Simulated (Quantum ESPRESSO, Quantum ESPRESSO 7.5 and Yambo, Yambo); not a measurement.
**Quasiparticle gap of Te2W (2H monolayer) in Yambo**

How does a plane-wave GW calculation on Te2W (2H monolayer) run from the first input to the gap?

Program: Quantum ESPRESSO 7.5 and Yambo 5.3.0. Level of theory: PBE and many-body steps on it, plane waves. Results are calculated unless marked as measured.

## 1. The starting structure

The cell holds 3 atoms: 1 W and 2 Te. Its edges and angles: a = 3.563 Å, b = 3.563 Å, c = 17.000 Å, α = 90.0°, β = 90.0°, γ = 120.0°. Vacuum lies along c.

The structure was relaxed with PBE. The runs that relaxed it are not among those shown.

## 2. Ground state

This step: Quantum ESPRESSO 7.5; DFT, PBE with spin-orbit coupling, plane waves, norm-conserving pseudopotentials.

The ground-state density comes first.

File pw.in:

```
&control
  calculation = 'scf'
  prefix = 'x'
  outdir = 'o'
  pseudo_dir = 'pseudo'
/
&system
  ibrav = 0
  nat = 3
  ntyp = 2
  ecutwfc = 88.0
  nbnd = 72
  force_symmorphic = .true.
  noncolin = .true.
  lspinorb = .true.
/
&electrons
  conv_thr = 1e-10
  electron_maxstep = 80
  mixing_beta = 0.5
/
ATOMIC_SPECIES
  W 183.84 W.upf
  Te 127.6 Te.upf
CELL_PARAMETERS angstrom
  3.5631812421 -0.0000000000 0.0000000000
  -1.7815906210 3.0858054739 0.0000000000
  0.0000000000 0.0000000000 17.0000000000
ATOMIC_POSITIONS crystal
  W 0.3333333333 0.6666666667 0.5000000000
  Te 0.6666666667 0.3333333333 0.6068176499
  Te 0.6666666667 0.3333333333 0.3931823501
K_POINTS automatic
  12 12 1 0 0 0
```

Launch:

```console
$ OMP_NUM_THREADS=1 mpirun -n 4 pw.x -nk 4 -in pw.in > pw.out
```

The log of the run:

```text
Program PWSCF v.7.5 starts

     This program is part of the open-source Quantum ESPRESSO suite
     for quantum simulation of materials; please cite
         "P. Giannozzi et al., J. Phys.:Condens. Matter 21 395502 (2009);
         "P. Giannozzi et al., J. Phys.:Condens. Matter 29 465901 (2017);
         "P. Giannozzi et al., J. Chem. Phys. 152 154105 (2020);
     in publications or presentations arising from this work. More details at
     Message from routine setup:
     using ibrav=0 with symmetry is DISCOURAGED, use correct ibrav instead

     G-vector sticks info

     bravais-lattice index     =            0
     lattice parameter (alat)  =       6.7334  a.u.
     unit-cell volume          =    1261.3975 (a.u.)^3
     number of atoms/cell      =            3
     number of atomic types    =            2
     number of electrons       =        62.00
     number of Kohn-Sham states=           72
     kinetic-energy cutoff     =      88.0000  Ry
     charge density cutoff     =     352.0000  Ry
     scf convergence threshold =      1.0E-10
     mixing beta               =       0.5000
     number of iterations used =            8  plain     mixing
     Exchange-correlation= PBE
                           (   1   4   3   4   0   0   0)
     Non magnetic calculation with spin-orbit

     celldm(1)=   6.733437  celldm(2)=   0.000000  celldm(3)=   0.000000
     celldm(4)=   0.000000  celldm(5)=   0.000000  celldm(6)=   0.000000

     crystal axes: (cart. coord. in units of alat)
               a(1) = (   1.000000  -0.000000   0.000000 )
               a(2) = (  -0.500000   0.866025   0.000000 )
               a(3) = (   0.000000   0.000000   4.771017 )

     reciprocal axes: (cart. coord. in units 2 pi/alat)
               b(1) = (  1.000000  0.577350 -0.000000 )
               b(2) = (  0.000000  1.154701 -0.000000 )
               b(3) = ( -0.000000 -0.000000  0.209599 )
     Pseudo is Norm-conserving + core correction, Zval = 14.0
     Generated using ONCVPSP code by D. R. Hamann
     Using radial grid of 1396 points, 14 beta functions with:
     Pseudo is Norm-conserving + core correction, Zval = 24.0
     Generated using ONCVPSP code by D. R. Hamann
     Using radial grid of 1324 points, 10 beta functions with:
     W                14.00   183.84000     W ( 1.00)
     Te               24.00   127.60000     Te( 1.00)

     12 Sym. Ops. (no inversion) found

   Cartesian axes

     site n.     atom                  positions (alat units)
         1        W      tau(   1) = (  -0.0000000   0.5773503   2.3855087  )
         2        Te     tau(   2) = (   0.5000000   0.2886751   2.8951376  )
         3        Te     tau(   3) = (   0.5000000   0.2886751   1.8758799  )

     number of k points=    19
                       cart. coord. in units 2pi/alat
        k(    1) = (   0.0000000   0.0000000   0.0000000), wk =   0.0069444
        k(    2) = (   0.0000000   0.0962250   0.0000000), wk =   0.0416667
        k(    3) = (   0.0000000   0.1924501   0.0000000), wk =   0.0416667
        k(    4) = (   0.0000000   0.2886751   0.0000000), wk =   0.0416667
        k(    5) = (   0.0000000   0.3849002   0.0000000), wk =   0.0416667
        k(    6) = (   0.0000000   0.4811252   0.0000000), wk =   0.0416667
        k(    7) = (   0.0000000  -0.5773503   0.0000000), wk =   0.0208333
        k(    8) = (   0.0833333   0.1443376   0.0000000), wk =   0.0416667
        k(    9) = (   0.0833333   0.2405626   0.0000000), wk =   0.0833333
        k(   10) = (   0.0833333   0.3367877   0.0000000), wk =   0.0833333
     [... 7 further rows ...]
        k(   18) = (   0.2500000   0.5292377   0.0000000), wk =   0.0833333
        k(   19) = (   0.3333333   0.5773503   0.0000000), wk =   0.0138889

     Dense  grid:   140513 G-vectors     FFT dimensions: (  45,  45, 192)

     Initial potential from superposition of free atoms

     starting charge      61.9990, renormalised to      62.0000
     Starting wfcs are   72 randomized atomic wfcs

     per-process dynamical memory:   428.6 Mb

     Self-consistent Calculation

     iteration #  1     ecut=    88.00 Ry     beta= 0.50

     Threshold (ethr) on eigenvalues was too large:
     Diagonalizing with lowered threshold

     total energy              =   -1276.39261266 Ry
     estimated scf accuracy    <       0.15397010 Ry

     iteration #  2     ecut=    88.00 Ry     beta= 0.50

     total energy              =   -1276.36705934 Ry
     estimated scf accuracy    <       0.72616656 Ry

     iteration #  3     ecut=    88.00 Ry     beta= 0.50

     total energy              =   -1276.45799150 Ry
     estimated scf accuracy    <       0.00675388 Ry

     iteration #  4     ecut=    88.00 Ry     beta= 0.50

     total energy              =   -1276.45887746 Ry
     estimated scf accuracy    <       0.00051547 Ry

     iteration #  5     ecut=    88.00 Ry     beta= 0.50

     total energy              =   -1276.45893553 Ry
     estimated scf accuracy    <       0.00003471 Ry

     iteration #  6     ecut=    88.00 Ry     beta= 0.50

     total energy              =   -1276.45894223 Ry
     estimated scf accuracy    <       0.00000616 Ry

     iteration #  7     ecut=    88.00 Ry     beta= 0.50

     total energy              =   -1276.45894293 Ry
     estimated scf accuracy    <       0.00000031 Ry

     iteration #  8     ecut=    88.00 Ry     beta= 0.50

     total energy              =   -1276.45894303 Ry
     estimated scf accuracy    <       0.00000011 Ry

     iteration #  9     ecut=    88.00 Ry     beta= 0.50

     total energy              =   -1276.45894304 Ry
     estimated scf accuracy    <          5.2E-09 Ry

     iteration # 10     ecut=    88.00 Ry     beta= 0.50

     total energy              =   -1276.45894304 Ry
     estimated scf accuracy    <          5.5E-10 Ry

     iteration # 11     ecut=    88.00 Ry     beta= 0.50

     End of self-consistent calculation

          k = 0.0000 0.0000 0.0000 ( 17489 PWs)   bands (ev):

  -156.2156-156.2156-156.2156-156.2156-113.0328-113.0328-113.0328-113.0328
  -103.3453-103.3453-103.3453-103.3453-103.3053-103.3053-103.3052-103.3052
   -70.8582 -70.8582 -42.2677 -42.2677 -34.5341 -34.5341 -34.5275 -34.5275
   -34.4815 -34.4815 -34.4813 -34.4813 -33.0843 -33.0843 -33.0754 -33.0754
   -33.0707 -33.0707 -33.0330 -33.0330 -33.0166 -33.0166 -33.0148 -33.0148
   -32.4867 -32.4867 -32.4186 -32.4186 -10.0412 -10.0412  -8.8883  -8.8883
    -2.6536  -2.6536   0.7214   0.7214   0.9868   0.9868   1.3197   1.3197
     1.6485   1.6485   2.2467   2.2467   2.5682   2.5682   5.5705   5.5705
     5.9575   5.9575   6.2283   6.2283   6.4745   6.4745   6.7494   6.7494

          k = 0.0000 0.0962 0.0000 ( 17521 PWs)   bands (ev):

  -156.2156-156.2156-156.2156-156.2156-113.0328-113.0328-113.0328-113.0328
  -103.3453-103.3453-103.3453-103.3453-103.3053-103.3053-103.3052-103.3052
   -70.8580 -70.8580 -42.2688 -42.2688 -34.5336 -34.5336 -34.5276 -34.5276
   -34.4829 -34.4829 -34.4805 -34.4805 -33.0850 -33.0850 -33.0747 -33.0747
   -33.0701 -33.0701 -33.0342 -33.0342 -33.0168 -33.0168 -33.0144 -33.0144
[...]
k = 0.0000 0.1925 0.0000 ( 17517 PWs)   bands (ev):

  -156.2156-156.2156-156.2156-156.2156-113.0328-113.0328-113.0328-113.0328
  -103.3453-103.3453-103.3453-103.3453-103.3053-103.3053-103.3052-103.3052
[...]
-33.0679 -33.0679 -33.0365 -33.0365 -33.0170 -33.0170 -33.0137 -33.0137
   -32.4808 -32.4808 -32.4374 -32.4374  -9.6555  -9.6555  -8.6381  -8.6381
    -2.2198  -2.2198   0.0633   0.0633   0.3937   0.3937   1.2977   1.2977
     1.4402   1.4402   1.9263   1.9263   2.4026   2.4026   4.8674   4.8674
     5.1830   5.1830   5.5753   5.5753   6.3379   6.3379   7.3032   7.3032

          k = 0.0000 0.2887 0.0000 ( 17561 PWs)   bands (ev):

     [... further k-points ...]

     highest occupied, lowest unoccupied level (ev):     3.1925    3.9289

!    total energy              =   -1276.45894304 Ry
     estimated scf accuracy    <          3.0E-11 Ry

     The total energy is the sum of the following terms:
     one-electron contribution =   -3678.91411740 Ry
     hartree contribution      =    1800.55449734 Ry
     xc contribution           =    -180.74093622 Ry
     ewald contribution        =     782.64161325 Ry

     convergence has been achieved in  11 iterations

     XML data file, charge density, pseudopotentials, collected wavefunctions

=------------------------------------------------------------------------------=
   JOB DONE.
=------------------------------------------------------------------------------=
```

The job ended after 6.9 min (4 MPI ranks of Arm Neoverse V1, shared host; peak memory 2.5 GiB; 28 min of CPU time).

This step gave:

```
total energy               : -17367.1087 eV
gap                        : 0.7365 eV
k of the valence top       : 0.3333, 0.3333, 0
k of the conduction bottom : 0.3333, 0.3333, 0
least direct gap           : 0.7365 eV
```

The gap is direct, at (0.333, 0.333, 0.000).

## 3. Bands along the symmetry lines

Levels along a band path, at the cheap level, show where the edges lie and whether the meshes to come will hold them.

File pw.in:

```
&control
  calculation = 'bands'
  prefix = 'x'
  outdir = 'o'
  pseudo_dir = 'pseudo'
/
&system
  ibrav = 0
  nat = 3
  ntyp = 2
  ecutwfc = 88.0
  nbnd = 74
  force_symmorphic = .true.
  noncolin = .true.
  lspinorb = .true.
/
&electrons
  conv_thr = 1e-9
  electron_maxstep = 80
  diago_full_acc = .true.
  diago_thr_init = 5e-6
/
ATOMIC_SPECIES
  W 183.84 W.upf
  Te 127.6 Te.upf
CELL_PARAMETERS angstrom
  3.5631812421 -0.0000000000 0.0000000000
  -1.7815906210 3.0858054739 0.0000000000
  0.0000000000 0.0000000000 17.0000000000
ATOMIC_POSITIONS crystal
  W 0.3333333333 0.6666666667 0.5000000000
  Te 0.6666666667 0.3333333333 0.6068176499
  Te 0.6666666667 0.3333333333 0.3931823501
K_POINTS crystal
  25
  0.00000000 0.00000000 0.00000000 1
  0.06250000 0.00000000 0.00000000 1
  0.12500000 0.00000000 0.00000000 1
  0.18750000 0.00000000 0.00000000 1
  0.25000000 0.00000000 0.00000000 1
  0.31250000 0.00000000 0.00000000 1
  0.37500000 0.00000000 0.00000000 1
  0.43750000 0.00000000 0.00000000 1
  0.50000000 0.00000000 0.00000000 1
  0.47916667 0.04166667 0.00000000 1
  0.45833333 0.08333333 0.00000000 1
  0.43750000 0.12500000 0.00000000 1
  0.41666666 0.16666666 0.00000000 1
  0.39583333 0.20833333 0.00000000 1
  0.37500000 0.25000000 0.00000000 1
  0.35416666 0.29166666 0.00000000 1
  0.33333333 0.33333333 0.00000000 1
  0.29166666 0.29166666 0.00000000 1
  0.25000000 0.25000000 0.00000000 1
  0.20833333 0.20833333 0.00000000 1
  0.16666666 0.16666666 0.00000000 1
  0.12500000 0.12500000 0.00000000 1
  0.08333333 0.08333333 0.00000000 1
  0.04166667 0.04166667 0.00000000 1
  0.00000000 0.00000000 0.00000000 1
```

The log of the run:

```text
[banner, memory and clock lines left out]
Program PWSCF v.7.5 starts

     Atomic positions and unit cell read from directory:
     o/x.save/

     Message from routine setup:
     using ibrav=0 with symmetry is DISCOURAGED, use correct ibrav instead

     G-vector sticks info

     bravais-lattice index     =            0
     lattice parameter (alat)  =       6.7334  a.u.
     unit-cell volume          =    1261.3975 (a.u.)^3
     number of atoms/cell      =            3
     number of atomic types    =            2
     number of electrons       =        62.00
     number of Kohn-Sham states=           74
     kinetic-energy cutoff     =      88.0000  Ry
     charge density cutoff     =     352.0000  Ry
     Exchange-correlation= PBE
                           (   1   4   3   4   0   0   0)
     Non magnetic calculation with spin-orbit

     celldm(1)=   6.733437  celldm(2)=   0.000000  celldm(3)=   0.000000
     celldm(4)=   0.000000  celldm(5)=   0.000000  celldm(6)=   0.000000

     crystal axes: (cart. coord. in units of alat)
               a(1) = (   1.000000  -0.000000   0.000000 )
               a(2) = (  -0.500000   0.866025   0.000000 )
               a(3) = (   0.000000   0.000000   4.771017 )

     reciprocal axes: (cart. coord. in units 2 pi/alat)
               b(1) = (  1.000000  0.577350 -0.000000 )
               b(2) = (  0.000000  1.154701 -0.000000 )
               b(3) = ( -0.000000 -0.000000  0.209599 )
     Pseudo is Norm-conserving + core correction, Zval = 14.0
     Generated using ONCVPSP code by D. R. Hamann
     Using radial grid of 1396 points, 14 beta functions with:
     Pseudo is Norm-conserving + core correction, Zval = 24.0
     Generated using ONCVPSP code by D. R. Hamann
     Using radial grid of 1324 points, 10 beta functions with:
     W                14.00   183.84000     W ( 1.00)
     Te               24.00   127.60000     Te( 1.00)

     12 Sym. Ops. (no inversion) found

   Cartesian axes

     site n.     atom                  positions (alat units)
         1        W      tau(   1) = (  -0.0000000   0.5773503   2.3855087  )
         2        Te     tau(   2) = (   0.5000000   0.2886751   2.8951376  )
         3        Te     tau(   3) = (   0.5000000   0.2886751   1.8758799  )

     number of k points=    25
                       cart. coord. in units 2pi/alat
        k(    1) = (   0.0000000   0.0000000   0.0000000), wk =   0.0400000
        k(    2) = (   0.0625000   0.0360844   0.0000000), wk =   0.0400000
        k(    3) = (   0.1250000   0.0721688   0.0000000), wk =   0.0400000
[...]
[... 13 further rows ...]
        k(   24) = (   0.0416667   0.0721688   0.0000000), wk =   0.0400000
        k(   25) = (   0.0000000   0.0000000   0.0000000), wk =   0.0400000

     Dense  grid:   140513 G-vectors     FFT dimensions: (  45,  45, 192)

     The potential is recalculated from file :
     o/x.save/charge-density

     Starting wfcs are   72 randomized atomic wfcs +    2 random wfcs

     Band Structure Calculation

     End of band structure calculation

          k = 0.0000 0.0000 0.0000 ( 17489 PWs)   bands (ev):

  -156.2156-156.2156-156.2156-156.2156-113.0328-113.0328-113.0328-113.0328
  -103.3454-103.3454-103.3453-103.3453-103.3053-103.3053-103.3053-103.3053
   -70.8583 -70.8583 -42.2678 -42.2678 -34.5342 -34.5342 -34.5275 -34.5275
   -34.4816 -34.4816 -34.4813 -34.4813 -33.0843 -33.0843 -33.0754 -33.0754
   -33.0707 -33.0707 -33.0330 -33.0330 -33.0166 -33.0166 -33.0149 -33.0149
[...]
7.3713   7.3713

          k = 0.0625 0.0361 0.0000 ( 17517 PWs)   bands (ev):

  -156.2156-156.2156-156.2156-156.2156-113.0328-113.0328-113.0328-113.0328
[...]
7.4373   7.4373

          k = 0.1250 0.0722 0.0000 ( 17521 PWs)   bands (ev):

[...]
7.6282   7.6282

[...]
k = 0.0417 0.0722 0.0000 ( 17518 PWs)   bands (ev):

[...]
7.4584   7.4598

          k = 0.0000 0.0000 0.0000 ( 17489 PWs)   bands (ev):

  -156.2156-156.2156-156.2156-156.2156-113.0328-113.0328-113.0328-113.0328
  -103.3454-103.3454-103.3453-103.3453-103.3053-103.3053-103.3053-103.3053
[...]
1.6484   1.6484   2.2466   2.2466   2.5681   2.5681   5.5704   5.5704
     5.9575   5.9575   6.2283   6.2283   6.4745   6.4745   6.7495   6.7495
     7.3713   7.3714

     XML data file, pseudopotentials, collected wavefunctions
```

Run time: 2.1 min. Hardware: 4 MPI ranks; peak memory 1.4 GiB; 8.4 min of CPU time.

This step gave:

```
gap                        : 0.7365 eV
k of the valence top       : 0.3333, 0.3333, 0
k of the conduction bottom : 0.3333, 0.3333, 0
least direct gap           : 0.7365 eV
```

The gap is 0.736 eV, as in the run before at this level.

The electronic bands at the labelled points (eV, zero at the top of the highest filled band):

| point | band 59 | band 60 | band 61 | band 62 | band 63 | band 64 | band 65 | band 66 |
| --- | --- | --- | --- | --- | --- | --- | --- | --- |
| Γ | -0.95 | -0.95 | -0.62 | -0.62 | 2.38 | 2.38 | 2.77 | 2.77 |
| halfway | -1.37 | -1.37 | -1.06 | -1.06 | 1.32 | 1.32 | 1.88 | 1.88 |
| M | -1.27 | -1.27 | -0.75 | -0.75 | 1.34 | 1.34 | 1.82 | 1.82 |
| halfway | -2.06 | -2.05 | -0.76 | -0.37 | 1.18 | 1.38 | 1.75 | 2.15 |
| K | -2.24 | -2.16 | -0.49 | 0.00 | 0.74 | 0.79 | 1.82 | 1.83 |
| halfway | -1.60 | -1.20 | -0.96 | -0.71 | 1.03 | 1.13 | 1.66 | 1.66 |
| Γ | -0.95 | -0.95 | -0.62 | -0.62 | 2.38 | 2.38 | 2.77 | 2.77 |

[end of part 1 of 3]

[Paths, hosts, dates, memory and timing lines, banners, echoed tables and standing remarks are left out of the program output.]

[Logs are printed without paths, hosts, clocks, repeated set-up lines and the standing remarks that a program may print on its own settings, such as how far it seeks lower states.]

[Runs of the session that timed out or met a known fault of the program may be left out.]

[Hosts, paths, dates, database ids (printed as entryN), source tags and the programs' standing remarks are cut or masked in the printed files.]
